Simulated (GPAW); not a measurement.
Computed results, one entry a study.

**Screening of a field by 1T-TiSe2 monolayer**

The cell holds 3 atoms: 2 Se and 1 Ti. Its edges and angles: a = 3.537 Å, b = 3.537 Å, c = 19.103 Å, α = 90.0°, β = 90.0°, γ = 120.0°. Vacuum lies along c.

```xyz
3
Lattice="3.5370 0.0000 0.0000 -1.7685 3.0631 0.0000 0.0000 0.0000 19.1034" Properties=species:S:1:pos:R:3
Se    1.7685    1.0210    8.0000
Ti    0.0000    0.0000    9.5517
Se    0.0000    2.0421   11.1034
```

```
method                                         : GPAW, PAW setups; slab in vacuum (and 2 further levels or steps)
program                                        : GPAW 26.7.0
settings of one run                            : mode pw, cutoff 400 eV, PBE, k mesh (9, 9), fermi-dirac smearing, smearing width 0.05 eV, nbands 160, dipole on, probe 5.8 Å, vac 8 Å
cost                                           : 9 runs, 10 min in all on 1 thread of Arm Neoverse V2, shared host (the runs of this entry)
notes                                          : The runs had no spin polarisation, so a magnetic state, which thin layers of d-metal atoms can have, wasn’t tested. The layer’s cell and atoms come from the relaxation; spin-orbit coupling and temperature are left out.
work function, upper and lower face            : 5.383 and 5.376 eV
dipole along the normal                        : -2.8e-4 e Å, near the numerical noise
induced dipole per field                       : 0.318 e Å per V/Å
out-of-plane polarisability per area, α/(ε0 A) : 5.32 Å
```

The field induces 0.318 e Å per V/Å, a polarisable thickness α/(ε0 A) of 5.32 Å beside 3.10 Å between the outermost nuclei. A perfect conductor would give the distance between its two image planes; a dielectric of thickness t gives t(1 - 1/ε). The induced dipole is linear in the field over this range.

[Logs are printed without paths, hosts, clocks, repeated set-up lines and the standing remarks that a program may print on its own settings, such as how far it seeks lower states.]

[Hosts, paths, dates, database ids (printed as entryN), source tags and the programs' standing remarks are cut or masked in the printed files.]
